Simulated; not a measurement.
# Simulated STM of W(110)-(2x1)-Pb surface alloy, part 4 of 4

Aim: Tersoff-Hamann images and vacuum spectra of W(110)-(2x1)-Pb surface alloy.

Plane-wave DFT, PBE-D3(BJ), built-in PAW (the session's first sound run).

So far, work function, upper face (eV): step 2 (relaxation, PBE D3(BJ)) 3.69; step 3 (band densities for the images, PBE D3(BJ)) 3.70; step 4 (another functional: hamiltonian.xc = "rpbe") 3.56; step 5 (another functional: hamiltonian.xc = "lda") 4.03.

## 7. The same run with other settings

This step: plane-wave DFT, PBE-D3(BJ), built-in PAW; Tersoff-Hamann images, but for the change named below.

Another changed input: it repeats the earlier run that gave the images with scf.convergence.dr2_threshold from 1e-09 to 1e-08, hamiltonian.xc from pbe to pbesol and basis.ecutrho_ratio to 9; its output block differs too.

Contents of input.yaml:

```yaml
crystal:
  lattice:
    - [5.4732805519, 0.0, 0.0]
    - [0.9122134253, 2.5801291957, 0.0]
    - [0.0, 0.0, 24.0033722856]
  atoms:
    - { symbol: W, position: [0.0, 0.0, 0.354116909] }
    - { symbol: W, position: [0.5, 0.0, 0.354116909] }
    - { symbol: W, position: [0.25, 0.5, 0.4472062217] }
    - { symbol: W, position: [0.75, 0.5, 0.4472062217] }
    - { symbol: W, position: [-0.0041432683, -0.0031834093, 0.5408359313] }
    - { symbol: W, position: [0.5041432683, 0.0031834093, 0.5408359313] }
    - { symbol: W, position: [0.25, 0.5, 0.6270142189] }
    - { symbol: Pb, position: [0.75, 0.5, 0.6619020477] }
kpoints:
  mp_grid: { grid: [12, 24, 1] }
hamiltonian:
  xc: pbesol
  dispersion: d3bj
scf:
  occupations: { method: fermi_dirac, width: 0.05 }
  convergence: { dr2_threshold: 1.0e-08 }
  n_extra_bands: 18
efield:
  axis: 3
  dipole_correction: true
  ramp_position: 0.97
  ramp_width: 0.06
output:
  band_densities: [{ e_range: [-0.7, 0] }, { e_range: [0, 0.7] }]
  write_potential: true
  write_density: true
  volumetric_format: npy
basis:
  ecutrho_ratio: 9
```

The run is started by

```bash
$ dft run input.yaml --threads 4 --pin off --max-ram 6144MiB --backend cpu --events-out ev --progress --plain --runs-dir out
```

Numbers of over 12 decimals in the logs are rounded to 6 here.

What it wrote:

```text
[...]
Crystal: 8 atoms, lattice volume = 338.970 Å³
Basis set: ecut = 420 eV, 6657 PW (Γ)
Bands: 74, of which v1, the nominal top of the filled ones, is band 56 counted from 1 (55 counted from 0)
Symmetry: 2 space group operations
[...]
k-points: 146 of 288
[...]
SCF iter   1: F=—  HF=-83548.833787 eV  |F-HF|=—  |Δ(HF+E_count)|=         —  Δρ=7.57e-3  dr2=2.02e0  ethr=1.77e-3  p=0.122 e·Å  D=6.54e-2 V/Å  ΔV_dip=-1.57 eV  dr2_dipole=6.43e-1  V_vac-E_F(+/−)=3.70/5.27 eV  ⟨swp⟩=8.7  Hψ=55557  notcnv=0  defer=191
[...]
SCF iter  10: F=-83548.747819 eV  HF=-83548.747819 eV  |F-HF|=2.91e-11  |Δ(HF+E_count)|=   6.36e-9  Δρ=5.75e-7  dr2=2.56e-9  ethr=8.93e-12  p=0.093 e·Å  D=4.98e-2 V/Å  ΔV_dip=-1.19 eV  dr2_dipole=9.47e-11  V_vac-E_F(+/−)=3.81/5.01 eV  ⟨swp⟩=12.4  Hψ=38044  notcnv=0
SCF 1 converged in 10 iterations: F = -83548.747819 eV  dr2 = 2.56e-9
[...]
SCF converged after 10 iterations
Free energy (F): -83548.747819 eV
[...]
Internal energy: -83548.700738 eV  (E = F + TS)
E sigma→0 (E₀):  -83548.724279 eV
Entropy (-TS):   -0.047081 eV (-5.885 meV/atom)
Fermi energy:    5.731592 eV
Dipole field:    D = 0.049774 V/Å  (p = 0.093241 e·Å, saw-weighted, corrected)
Work function:   Φ+ = 3.8141 eV   Φ− = 5.0088 eV
[...]
--- Band table (eV; the first three rows and the last of 146) ---
  k-point 0: bands = [... 52 lower, 4.6454, 5.0581, 5.5919, 5.8536, 6.2358, 7.2463, 7.3084, 7.3944, ... 14 higher]
  k-point 1: bands = [... 52 lower, 4.6223, 4.9878, 5.5793, 5.7669, 6.1303, 7.0028, 7.2249, 7.4164, ... 14 higher]
  k-point 2: bands = [... 52 lower, 4.6425, 4.7755, 5.4827, 5.5726, 5.9010, 6.5471, 6.9888, 7.2702, ... 14 higher]
  k-point 145: bands = [... 52 lower, 4.8432, 4.9527, 4.9932, 5.7388, 6.0745, 6.2050, 6.7838, 6.8210, ... 14 higher]
--- Band densities, each state counted as filled ---
  window                                       electrons  max residual (eV)  cut levels
  e_range: [-0.7, 0]                            4.027778             1.8e-5           0
  e_range: [0, 0.7]                             3.666667             4.0e-4           0
```

Wall time 73 s (4 threads of AMD EPYC 9R14 (Zen 4), shared host); peak memory 3.8 GiB; 4.8 min of CPU time.

Numbers from this step:

```
energy at zero smearing        : -83548.7243 eV
work function, upper face      : 3.814 eV
work function, lower face      : 5.009 eV
dipole along the normal        : 0.09324 e·Å
decay constant at -0.7 V       : 1.119 Å⁻¹
decay constant at +0.7 V       : 1.055 Å⁻¹
step between the vacuum levels : -1.195 eV
```

Tip height over the top atom over a1 and a2. Constant current at the density 1.729e-04 e/Å^3, sample bias -0.7 V.

Ten even steps from '_' (2.95 Å) to '@' (3.07 Å), each cell a mean:
```
--==++**##%%@@@@@@@@%%##**++==--::..____________________..::
--==++**##%%@@@@@@@@%%##**++==--::..__________________....::
--==++##%%%%@@@@@@@@%%##**++==--::..__________________....::
--==++##%%%%@@@@@@@@%%##**++==--::..__________________....::
--==**##%%%%@@@@@@@@%%%%##++==--::....________________..::::
--++**##%%%%@@@@@@@@%%%%##++==--::....______________....::::
==++**##%%@@@@@@@@@@@@%%##**==--::....______________....::--
==++**##%%@@@@@@@@@@@@%%##**++--::::..______________....::--
==++**##%%@@@@@@@@@@@@%%##**++==--::....____________....::--
==++**##%%@@@@@@@@@@@@%%##**++==--::....____________....::--
==++**##%%@@@@@@@@@@@@%%##**++==--::....__________......::--
==++**##%%@@@@@@@@@@@@%%##**++==--::....____________....::--
==++**##%%@@@@@@@@@@@@%%##**++==--::....____________....::--
--++**##%%@@@@@@@@@@@@%%##**++==--::....____________....::::
--==**##%%@@@@@@@@@@@@%%##**++==--::....______________....::
--==**##%%%%@@@@@@@@%%%%##**++==--::....______________....::
--==++##%%%%@@@@@@@@%%%%##**==--::::....______________....::
--==++**##%%@@@@@@@@%%%%##++==--::....__________________..::
--==++**##%%@@@@@@@@%%%%##++==--::....__________________..::
--==++**##%%@@@@@@@@%%##**++==--::....__________________..::
--==++**##%%@@@@@@@@%%##**++==--::..____________________..::
--==++**##%%@@@@@@@@%%##**++==--::..____________________..::
```
Columns: a1 from 0 to 0.967; rows upwards: a2 from 0 to 0.967.

Tip height over the top atom over a1 and a2. Constant current at the density 1.826e-04 e/Å^3, sample bias +0.7 V.

Values in Å, 12 rows by 16 columns, each cell a mean:
```
2.89 2.85 2.84 2.84 2.84 2.84 2.84 2.87 2.93 3.00 3.06 3.10 3.11 3.08 3.03 2.96
2.90 2.86 2.85 2.85 2.85 2.85 2.86 2.88 2.95 3.02 3.08 3.12 3.12 3.09 3.04 2.97
2.92 2.88 2.87 2.87 2.87 2.87 2.88 2.91 2.97 3.05 3.11 3.14 3.15 3.12 3.06 2.99
2.94 2.90 2.88 2.88 2.88 2.88 2.89 2.93 2.99 3.07 3.13 3.17 3.17 3.14 3.09 3.01
2.96 2.92 2.90 2.89 2.89 2.90 2.91 2.94 3.01 3.08 3.15 3.18 3.19 3.16 3.11 3.04
2.98 2.93 2.90 2.90 2.90 2.90 2.91 2.95 3.01 3.09 3.15 3.19 3.20 3.17 3.12 3.05
2.98 2.93 2.90 2.90 2.90 2.90 2.91 2.94 3.01 3.08 3.15 3.19 3.20 3.17 3.12 3.05
2.97 2.92 2.90 2.89 2.89 2.89 2.90 2.93 2.99 3.06 3.13 3.17 3.18 3.16 3.12 3.04
2.95 2.90 2.88 2.88 2.88 2.87 2.88 2.91 2.96 3.04 3.11 3.15 3.16 3.14 3.10 3.03
2.93 2.88 2.86 2.86 2.86 2.86 2.86 2.88 2.94 3.01 3.08 3.13 3.14 3.12 3.07 3.00
2.90 2.86 2.85 2.85 2.85 2.84 2.84 2.87 2.92 2.99 3.06 3.10 3.12 3.10 3.05 2.98
2.89 2.85 2.84 2.84 2.84 2.84 2.84 2.86 2.92 2.99 3.05 3.09 3.10 3.08 3.03 2.96
```
Columns: a1 from 0 to 0.967; rows upwards: a2 from 0 to 0.967.

| quantity | this run | earlier run | difference |
| --- | --- | --- | --- |
| work function, upper face (eV) | 3.814 | 3.701 | 0.11 |
| work function, lower face (eV) | 5.009 | 4.904 | 0.10 |
| dipole along the normal (e·Å) | 0.09324 | 0.09388 | -6.4e-4 |
| decay constant at -0.7 V (Å⁻¹) | 1.119 | 1.099 | 0.020 |
| corrugation at -0.7 V, setpoint from 3 Å (Å) | 0.1202 | 0.1237 | -0.0035 |
| decay constant at +0.7 V (Å⁻¹) | 1.055 | 1.028 | 0.027 |
| corrugation at +0.7 V, setpoint from 3 Å (Å) | 0.3683 | 0.4430 | -0.075 |

What moves beyond 0.01 in its unit (for the dipole 0.5 % and 5e-5 e·Å, for corrugations under 0.1 Å a tenth of their size): work function, upper face (+0.113 eV), work function, lower face (+0.104 eV), corrugation at +0.7 V, setpoint from 3 Å (-0.0747 Å), decay constant at +0.7 V (+0.0267 Å⁻¹) and decay constant at -0.7 V (+0.0197 Å⁻¹), among others.

## 8. Results

| Property | Result |
| --- | --- |
| work function | 3.70 eV |
| filled states, sample bias -0.2 V, setpoint the mean density at 3 Å | corrugation 0.062 Å, highest over W |
| filled states, sample bias -0.2 V, setpoint the mean density at 4.5 Å | corrugation 0.088 Å, highest over W |
| filled states, sample bias -0.7 V, setpoint the mean density at 3 Å | corrugation 0.12 Å, highest over W |
| filled states, sample bias -0.7 V, setpoint the mean density at 4.5 Å | corrugation 0.19 Å, highest over W |
| filled states, sample bias -1.5 V, setpoint the mean density at 3 Å | corrugation 0.082 Å, highest over Pb |
| filled states, sample bias -1.5 V, setpoint the mean density at 4.5 Å | corrugation 0.11 Å, highest over W |
| empty states, sample bias +0.2 V, setpoint the mean density at 3 Å | corrugation 0.24 Å, highest over Pb |
| empty states, sample bias +0.2 V, setpoint the mean density at 4.5 Å | corrugation 0.095 Å, highest over Pb |
| empty states, sample bias +0.7 V, setpoint the mean density at 3 Å | corrugation 0.44 Å, highest over Pb |
| empty states, sample bias +0.7 V, setpoint the mean density at 4.5 Å | corrugation 0.31 Å, highest over Pb |
| empty states, sample bias +1.5 V, setpoint the mean density at 3 Å | corrugation 0.43 Å, highest over Pb |
| empty states, sample bias +1.5 V, setpoint the mean density at 4.5 Å | corrugation 0.27 Å, highest over Pb |

In words: The bright spots lie over W or, by bias and height, over Pb in the filled states and over Pb in the empty states, with corrugations from 0.062 to 0.44 Å. Between 3 and 5 Å the density falls as exp(−2κz) with κ from 0.92 to 1.13 Å⁻¹, so the current drops by a factor of 6.3 to 9.6 per ångström. The Tersoff-Hamann model takes an s-wave tip and leaves out forces between tip and sample. The in-plane cell was held at the value typed in, not relaxed. Spin-orbit coupling is left out, which matters for the bands of elements this heavy.

[Logs are printed without paths, hosts, clocks, repeated set-up lines and the standing remarks that a program may print on its own settings, such as how far it seeks lower states.]

[Hosts, paths, dates, database ids (printed as entryN), source tags and the programs' standing remarks are cut or masked in the printed files.]
